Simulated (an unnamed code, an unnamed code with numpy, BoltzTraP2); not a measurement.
# MgPbS2 (invented, started as CuAu-ordered zincblende): Seebeck coefficient, 300 K against p-type doping, fitted and tested on a withheld row

System: MgPbS2 (invented, started as CuAu-ordered zincblende), 1 Mg, 1 Pb and 2 S in the cell, space group P-4m2. Cell as run: a = 4.183, b = 4.183, c = 6.238 Å, angles 90.0, 90.0, 90.0°, 4 atoms. From the study “MgPbS2 (invented, started as CuAu-ordered zincblende): band edges, effective masses and transport”.

Method: DFT LDA, scalar-relativistic, plane waves, PAW (unnamed code). Settings shared by all rows: cutoff 420 eV. Semilocal functionals usually give gaps that are too small, and light masses that are too light along with them. Spin–orbit coupling is left out, which can shift and split bands of the heavier elements. The structure was built on a prototype and is not known to exist; its stability against other structures was not tested.

Boltzmann transport in rigid bands with a constant relaxation time, without phonon drag. Mean of the diagonal.

The table, with one value held back:

```tsv
p-type doping (cm⁻³)	Seebeck coefficient, 300 K (μV/K)
1.000e17	627.6
1.000e18	429.8
3.000e18	?
1.000e19	237.2
3.000e19	154.5
1.000e20	85.5
3.000e20	66.3
1.000e21	50.6
```

Q: Choose a law, fit it, and give the withheld Seebeck coefficient, 300 K (p-type doping = 3.000e18 cm⁻³).

**Law.** For a non-degenerate semiconductor the Seebeck coefficient moves by (k/e) ln 10 = 198 μV/K for each decade of carriers, a straight line in log10 n. Only rows with |S| over 200 μV/K (a picked bound, near the onset of degeneracy) and past any maximum of |S| are used. In symbols, S = c0 + c1 log10 n, with Seebeck coefficient, 300 K in μV/K.

**Fit.** Least squares on 3 rows: the means are 18 for log10 n and 431.533 for the value; the sums about the means are Sxx = 2 and Sxy = -390.4. So c1 = Sxy/Sxx = -195.2 and c0 = 431.533 − c1 × 18 = 3945.13.

```tsv
p-type doping (cm⁻³)	log10 n	computed	fit	computed − fit
1.000e17	17	627.6	626.73	0.87
1.000e18	18	429.8	431.53	-1.73
1.000e19	19	237.2	236.33	0.87
```

The slope is -195 μV/K a decade, 98 % of the non-degenerate 198.

**Prediction.** At p-type doping = 3.000e18 cm⁻³, log10 n = 18.477, so the law predicts 338.42 μV/K. The computed value is 336.5 μV/K, 1.92 below the prediction (0.6 % of it). The row lies between fitted rows, so this is an interpolation.

Wall times in the study that this comes from, which may hold more runs than are used here (unnamed code, LDA, MgPbS2, 4 atoms, cutoff 420 eV), all on 2 threads of Intel Xeon Platinum 8488C (Sapphire Rapids), shared host:

| run | k-mesh | dense mesh | runs | wall time |
| --- | --- | --- | --- | --- |
| SCF | 4×4×4 | – | 1 | 1.3 s |
| cell relaxation | 6×6×4 | – | 1 | 12 s |
| cell relaxation | 6×6×6 | – | 2 | 9.9 to 15 s each |
| SCF, dense-mesh levels and bands, from a saved state | 6×6×6 | 14×14×10 | 1 | 19 s |
| SCF and states at listed k-points, from a saved state | 6×6×6 | – | 1 | 19 s |

[Launcher and loader lines and one remark on files are left out of these logs.]

[Logs are printed without paths, hosts, clocks, repeated set-up lines and the standing remarks that a program may print on its own settings, such as how far it seeks lower states.]

[Hosts, paths, dates, database ids (printed as entryN), source tags and the programs' standing remarks are cut or masked in the printed files.]
